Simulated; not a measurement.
Rows from a G0W0 calculation on WSSe/WSSe (bilayer of trigonal-prismatic sheets) (G0W0 on PBE, plane waves, PAW; PAW set soft_1; 6×6×1 mesh, 574 empty bands, screening to 75 eV, PAW set soft_1 files), in eV. Spin-orbit coupling is left out.

| row | k | band | start | Σx | Σc at the solution | Vxc |
| --- | --- | --- | --- | --- | --- | --- |
| A | (0.333, 0.333, 0.000) | c1 | -3.909 | -15.633 | -3.649 | -19.803 |
| B | (0.167, 0.167, 0.000) | v1 | -5.766 | -19.310 | 1.374 | -17.763 |
| C | (0.167, 0.167, 0.000) | c2 | -3.285 | -13.326 | -3.609 | -17.380 |
| D | (0.167, 0.167, 0.000) | c1 | -3.959 | -13.125 | -3.471 | -17.015 |
| E | (0.333, 0.333, 0.000) | c2 | -3.231 | -15.636 | -3.648 | -19.810 |
| F | (0.333, 0.333, 0.000) | v1 | -5.057 | -18.615 | 0.591 | -17.893 |

**Question.** Work out each quasiparticle level and how far it moved.

The quasiparticle equation reads E = start + Σx + Σc(E) − Vxc.

| row | E (eV) | shift (eV) |
| --- | --- | --- |
| A | -3.388 | +0.521 |
| B | -5.940 | −0.173 |
| C | -2.841 | +0.445 |
| D | -3.540 | +0.419 |
| E | -2.706 | +0.525 |
| F | -5.189 | −0.131 |

The gap over the computed points goes from 1.10 eV to 1.65 eV.

Limits: not at the basis limit; coarse mesh for a sheet; no spin-orbit coupling.

The run (G0W0, PBE, WSeS, 6 atoms, k-mesh 6×6×1, cutoff 420 eV, 574 empty bands, screening cutoff 75 eV, contour deformation) took 13 min on 4 threads of Arm Neoverse V1, shared host.

[Runs of the session that timed out or met a known fault of the program may be left out.]

[Cells called generated may have been cut or substituted from an entry of the Crystallography Open Database or the Materials Project.]

[Hosts, paths, dates, database ids (printed as entryN), source tags and the programs' standing remarks are cut or masked in the printed files.]
